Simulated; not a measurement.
# What other settings do to the phonons of YAs (model cell, started as wurtzite), part 2 of 2

Which inputs matter for the phonons of YAs (model cell, started as wurtzite), and which break the run?

DFT PBEsol, scalar-relativistic, plane waves, PAW; PAW set soft_1.

So far, highest frequency on the path or at a solved wavevector (cm⁻¹): step 3 (the dispersion) 214.

The structure was built from a prototype and need not be the compound's stable phase.

## (5) Test: first element's mass doubled

The change under test: first element's mass doubled. Force constants stay, and frequencies scale with the masses.

This step: DFT PBEsol, scalar-relativistic, plane waves, PAW; PAW set soft_1.

input.yaml reads:

```yaml
crystal:
  lattice:
    - [4.872940627, 3.1064e-06, 0.0]
    - [-2.4364730038, 4.2200888209, 0.0]
    - [0.0, 0.0, 5.6852706394]
  atoms:
    - { symbol: "Y", position: [0.3333333333, 0.6666666667, -0.0625] }
    - { symbol: "Y", position: [0.6666666667, 0.3333333333, 0.4375] }
    - { symbol: As, position: [0.3333333333, 0.6666666667, 0.4375] }
    - { symbol: As, position: [0.6666666667, 0.3333333333, 0.9375] }
kpoints:
  mp_grid: { grid: [12, 12, 8] }
hamiltonian:
  xc: pbesol
  pseudopotentials: { kind: paw, paw: { folder: soft_1 }, xc_functional: pbe }
scf:
  occupations: { method: methfessel_paxton, width: 0.2 }
output:
  eigenvalues: true
phonons:
  method: dfpt
  qmesh: [2, 2, 2]
  temperatures: { t_max: 1000, t_step: 50 }
  qpath:
    path:
      - [[0.0, 0.0, 0.0], [0.5, 0.0, 0.0], [0.33333333, 0.33333333, 0.0], [0.0, 0.0, 0.0], [0.0, 0.0, 0.5], [0.5, 0.0, 0.5], [0.33333333, 0.33333333, 0.5], [0.0, 0.0, 0.5]]
      - [[0.5, 0.0, 0.5], [0.5, 0.0, 0.0]]
      - [[0.33333333, 0.33333333, 0.5], [0.33333333, 0.33333333, 0.0]]
    npoints: 10
  masses: [{ species: "Y", mass: 177.812 }]
```

Run with:

```bash
$ dft run input.yaml --threads 4 --pin off --max-ram 10240MiB --backend cpu --events-out ev --progress --plain --runs-dir out
```

Numbers of over 12 decimals in the logs are rounded to 6 here.

Output:

```text
[...]
Crystal: 4 atoms, lattice volume = 116.913 Å³
Basis set: ecut = 420 eV, 2293 PW (Γ), exchange–correlation on 72×72×80 points (8 copies of the dense FFT grid, shifted against one another)
Bands: 32, of which v1, the nominal top of the filled ones, is band 26 counted from 1 (25 counted from 0)
Symmetry: 24 space group operations
k-points: 95 of 1152
[...]
SCF iter   1: F=—  HF=-17221.996853 eV  |F-HF|=—  |Δ(HF+E_count)|=         —  Δρ=3.52e-2  dr2=1.59e0  ethr=3.10e-3  ⟨swp⟩=5.2  Hψ=11204  notcnv=0
[...]
SCF iter  12: F=-17221.466991 eV  HF=-17221.466991 eV  |F-HF|=7.28e-12  |Δ(HF+E_count)|=  6.18e-11  S|Δr|=    0.00e0  Δρ=4.56e-8  dr2=3.13e-12  ethr=1.00e-12  ⟨swp⟩=11.6  Hψ=15493  notcnv=0
SCF 1 converged in 12 iterations: F = -17221.466991 eV  dr2 = 3.13e-12
[...]
SCF iter   3: F=-17221.466991 eV  HF=-17221.466991 eV  |F-HF|=7.28e-12  |Δ(HF+E_count)|=    0.00e0  S|Δr|=    0.00e0  Δρ=3.84e-8  dr2=1.83e-12  ethr=1.00e-12  ⟨swp⟩=1.7  Hψ=6946  notcnv=0
SCF 2 converged in 3 iterations: F = -17221.466991 eV  dr2 = 1.83e-12
[...]
SCF converged after 12 iterations
[...]
Free energy (F): -17221.466991 eV
[...]
Internal energy: -17221.467346 eV  (E = F + TS)
E sigma→0 (E₀):  -17221.467080 eV
Entropy (-TS):   0.000356 eV (0.089 meV/atom)
Fermi energy:    8.048929 eV
[...]
--- Band table (eV; the first three rows and the last of 95) ---
  k-point 0: bands = [... 22 lower, 5.8868, 6.1937, 6.1937, 8.5855, 9.1433, 9.1433, 9.5721, 10.9619, ... 2 higher]
  k-point 1: bands = [... 22 lower, 5.8672, 6.1337, 6.1337, 7.8738, 9.3180, 9.3180, 9.6561, 11.4821, ... 2 higher]
  k-point 2: bands = [... 22 lower, 5.8239, 6.0016, 6.0016, 6.7883, 9.7829, 9.7829, 9.8632, 11.6543, ... 2 higher]
  k-point 94: bands = [... 22 lower, 5.9691, 5.9691, 6.5271, 6.5271, 9.3567, 9.3567, 11.2805, 11.2805, ... 2 higher]
[...]
ASR residual: 2.097e-5 → 0.000e0 eV/Å²; symmetrization residual: 9.185e-6 eV/Å²
  ASR residual per site (eV/Å²): 1.42e-5 1.42e-5 2.10e-5 2.10e-5
[...]
--- Phonons (arbitrary-q DFPT): 4 irreducible q on the 2×2×2 mesh ---
[...]
interpolated dispersion: 93 rows × 12 modes
[...]
```

It took 11 min on 4 threads of Arm Neoverse V1, shared host; peak memory 3.1 GiB; 41 min of CPU time.

This step gave:

```
highest frequency on the path or at a solved wavevector    : 191.6 cm⁻¹
mean frequency                                             : 128.5 cm⁻¹
Debye temperature (second moment)                          : 257 K
logarithmic mean frequency                                 : 114.5 cm⁻¹
highest optical mode at the zone centre (no LO-TO term)    : 188.1 cm⁻¹
lowest optical zone-centre mode                            : 77.65 cm⁻¹
lowest mode on the q mesh (acoustic modes at Γ apart)      : 15.08 cm⁻¹
zero-point energy per atom                                 : 23.89 meV
heat capacity at 300 K                                     : 24.05 J/(mol atoms K)
vibrational entropy at 300 K                               : 40.34 J/(mol atoms K)
edges of the widest gap between branches, on path and mesh : 139, 147 cm⁻¹
```

Frequencies (cm⁻¹) solved at each irreducible wavevector; negative means imaginary. Frequencies by wavevector, by row:

| q in reciprocal lattice units | star | mode 1 | mode 2 | mode 3 | mode 4 | mode 10 | mode 11 | mode 12 |
| --- | --- | --- | --- | --- | --- | --- | --- | --- |
| 0 0 0 | 1 | 0 | 0 | 0 | 77.7 | 176.2 | 176.2 | 188.1 |
| 0 0 -0.5 | 1 | 53 | 53 | 53 | 53 | 175.1 | 189.4 | 189.4 |
| 0 -0.5 0 | 3 | 15.1 | 58.9 | 79.2 | 82.8 | 177.8 | 181.4 | 183.4 |
| 0 -0.5 -0.5 | 3 | 60.2 | 60.2 | 94.1 | 94.1 | 171.5 | 190.6 | 190.6 |

With first element's mass doubled the modes on the same q mesh, paired by rank, move by up to 48.5 cm⁻¹.

## (6) Test: spin polarisation on

The change under test: spin polarisation on. A non-magnetic cell should fall back to the same result. Against the base run the input also has no q mesh and Gaussian smearing of 0.05 eV.

input.yaml reads:

```yaml
crystal:
  lattice:
    - [4.872940627, 3.1064e-06, 0.0]
    - [-2.4364730038, 4.2200888209, 0.0]
    - [0.0, 0.0, 5.6852706394]
  atoms:
    - { symbol: "Y", position: [0.3333333333, 0.6666666667, -0.0625], spin: 1.0 }
    - { symbol: "Y", position: [0.6666666667, 0.3333333333, 0.4375] }
    - { symbol: As, position: [0.3333333333, 0.6666666667, 0.4375] }
    - { symbol: As, position: [0.6666666667, 0.3333333333, 0.9375] }
kpoints:
  mp_grid: { grid: [12, 12, 8] }
hamiltonian:
  xc: pbesol
  pseudopotentials: { kind: paw, paw: { folder: soft_1 }, xc_functional: pbe }
scf:
  occupations: { method: gaussian, width: 0.05 }
output:
  eigenvalues: true
  populations: true
magnetization:
  spin_polarized: true
phonons:
  method: dfpt
```

Output:

```text
[...]
Crystal: 4 atoms, lattice volume = 116.913 Å³
Basis set: ecut = 420 eV, 2293 PW (Γ), exchange–correlation on 72×72×80 points (8 copies of the dense FFT grid, shifted against one another)
Bands: 32, of which v1, the nominal top of the filled ones, is band 26 counted from 1 (25 counted from 0)
Symmetry: 12 space group operations
[...]
k-points: 95 of 1152 (time reversal used)
[...]
Starting moments: Σ|m| = 1 μB on 1 of 4 sites
[...]
SCF 1 converged in 10 iterations: F = -17221.467091 eV  dr2 = 1.26e-9
[...]
Symmetry: 24 space group operations
k-points: 320 of 1152 (irreducible under 2 space group operations, time reversal used)
[...]
Stability of the state it starts from, as read at its close in the collinear treatment: not read negative (Ritz values of 1 − χ₀K, real part plus size of imaginary part, from 0.91 to 0.99, by its mixing steps under the symmetry group of the SCF that read it); its run was given moments
[...]
SCF iter   1: F=—  HF=-17221.467091 eV  |F-HF|=—  |Δ(HF+E_count)|=         —  Δρ=6.60e-7 (↑6.60e-7 ↓6.60e-7)  dr2=1.13e-9  dr2_m=0.00e0  M=0.000 μB ∫|m|=0.000 μB  β_m=0.30  ethr=3.48e-8  ⟨swp⟩=3.6  Hψ=69260  notcnv=0
[...]
spin=Collinear: Resta preconditioning applied to the charge; magnetization (m = ρ↑ − ρ↓) channel mixes plain (no charge-response kernel on spin).
SCF iter   2: F=—  HF=-17221.467091 eV  |F-HF|=—  |Δ(HF+E_count)|=   1.08e-7  Δρ=4.91e-7 (↑4.91e-7 ↓4.91e-7)  dr2=6.64e-10  dr2_m=0.00e0  M=0.000 μB ∫|m|=0.000 μB  β_m=0.64  ethr=2.17e-12  ⟨swp⟩=3.0  Hψ=22901  notcnv=0
[...]
SCF iter   5: F=-17221.467091 eV  HF=-17221.467091 eV  |F-HF|=7.28e-12  |Δ(HF+E_count)|=    0.00e0  Δρ=3.74e-8 (↑3.74e-8 ↓3.74e-8)  dr2=9.10e-12  dr2_m=0.00e0  M=0.000 μB ∫|m|=0.000 μB  ethr=1.00e-12  ⟨swp⟩=5.8  Hψ=41900  notcnv=0
SCF 2 converged in 5 iterations: F = -17221.467091 eV  dr2 = 9.10e-12
[...]
SCF converged after 5 iterations
Magnetization: 0.0000 μB (26.0000 up, 26.0000 down)
Absolute magnetization: 0.0000 μB (∫|ρ↑−ρ↓|)
[...]
Per-site moments (μB) at R_I (Å): [(0.0, 1.160525), (0.0, 1.160525), (0.0, 1.160525), (0.0, 1.160525)]
Free energy (F): -17221.467091 eV
[...]
Internal energy: -17221.466764 eV  (E = F + TS)
E sigma→0 (E₀):  -17221.466927 eV
Entropy (-TS):   -0.000327 eV (-0.082 meV/atom)
Fermi energy:    8.037444 eV
[...]
--- Band table (eV; the first three rows and the last of 640) ---
  k-point 0 ↑: bands = [... 22 lower, 5.8869, 6.1937, 6.1937, 8.5859, 9.1433, 9.1433, 9.5721, 10.9620, ... 2 higher]
  k-point 1 ↑: bands = [... 22 lower, 5.8673, 6.1338, 6.1338, 7.8742, 9.3181, 9.3181, 9.6561, 11.4821, ... 2 higher]
  k-point 2 ↑: bands = [... 22 lower, 5.8240, 6.0017, 6.0017, 6.7886, 9.7830, 9.7830, 9.8632, 11.6543, ... 2 higher]
  k-point 319 ↓: bands = [... 22 lower, 6.0283, 6.0283, 6.4604, 6.4604, 9.6061, 9.6061, 11.0259, 11.0259, ... 2 higher]
[...]
ASR residual: 3.261e-5 → 0.000e0 eV/Å²; symmetrization residual: 1.487e-4 eV/Å²
  ASR residual per site (eV/Å²): 3.26e-5 3.26e-5 1.55e-5 1.55e-5
[...]
--- Löwdin populations: 4 sites ---
  site symbol       q [e]    m [muB]
     0      Y     10.3669     0.0000
     1      Y     10.3669     0.0000
     2     As     15.5908     0.0000
     3     As     15.5908     0.0000
  spilling = 0.001627 (of n_electrons = 52.000000)
```

Elapsed: 5.4 min, on 4 threads; peak memory 5.2 GiB; 20 min of CPU time.

This step gave:

| Quantity | Value |
| --- | --- |
| sum-rule residual before enforcement | 3.26e-5 eV/Å² |
| highest optical mode at the zone centre (no LO-TO term) | 208.4 cm⁻¹ |
| lowest optical zone-centre mode | 97.64 cm⁻¹ |

Patterns of degenerate modes are one choice out of their space. Modes at Γ, with each element's share of the kinetic energy:

| mode | frequency (cm⁻¹) | symmetry | Y % | As % |
| --- | --- | --- | --- | --- |
| 1 | 0.0 | acoustic | 54 | 46 |
| 2 | 0.0 | acoustic | 54 | 46 |
| 3 | 0.0 | acoustic | 54 | 46 |
| 4 | 97.6 | E2g | 53 | 47 |
| 5 | 97.6 | E2g | 53 | 47 |
| 6 | 118.6 | B1g | 56 | 44 |
| 7 | 172.2 | A2u | 46 | 54 |
| 8 | 195.0 | E2g | 47 | 53 |
| 9 | 195.0 | E2g | 47 | 53 |
| 10 | 200.4 | E1u | 46 | 54 |
| 11 | 200.4 | E1u | 46 | 54 |
| 12 | 208.4 | B1g | 44 | 56 |

With spin polarisation on the modes at Γ move by up to 0.4 cm⁻¹.

## (7) Summary of results

```
highest optical mode at the zone centre (no LO-TO term), base                         : 208 cm⁻¹
lowest optical zone-centre mode, base                                                 : 97.7 cm⁻¹
highest optical mode at the zone centre (no LO-TO term), first element's mass doubled : 188 cm⁻¹
lowest optical zone-centre mode, first element's mass doubled                         : 77.7 cm⁻¹
highest optical mode at the zone centre (no LO-TO term), spin polarisation on         : 208 cm⁻¹
lowest optical zone-centre mode, spin polarisation on                                 : 97.6 cm⁻¹
```

What this shows: Of the tests that ran, the largest move (48.5 cm⁻¹) comes with first element's mass doubled. With finite displacements in a 5×5×3 supercell the run was refused at the start: a supercell that doesn't divide the k mesh. With first element's mass doubled the modes on the same q mesh, paired by rank, move by up to 48.5 cm⁻¹. With spin polarisation on the modes at Γ move by up to 0.4 cm⁻¹. The relaxed cell left the space group of the starting entry, even within 0.1 Å, so it may not be the phase that the entry, or a measurement on it, describes. With no gap, or one that is small against the smearing, the frequencies hang on the k mesh and the smearing, most of all near Kohn anomalies. The PAW files were made for PBE and serve the other functionals too. The starting cell was built on a prototype and not taken from a measurement, so the phase need not exist. These are harmonic frequencies at zero temperature: anharmonic shifts, linewidths and thermal expansion are left out.

[Logs are printed without paths, hosts, clocks, repeated set-up lines and the standing remarks that a program may print on its own settings, such as how far it seeks lower states.]

[Hosts, paths, dates, database ids (printed as entryN), source tags and the programs' standing remarks are cut or masked in the printed files.]
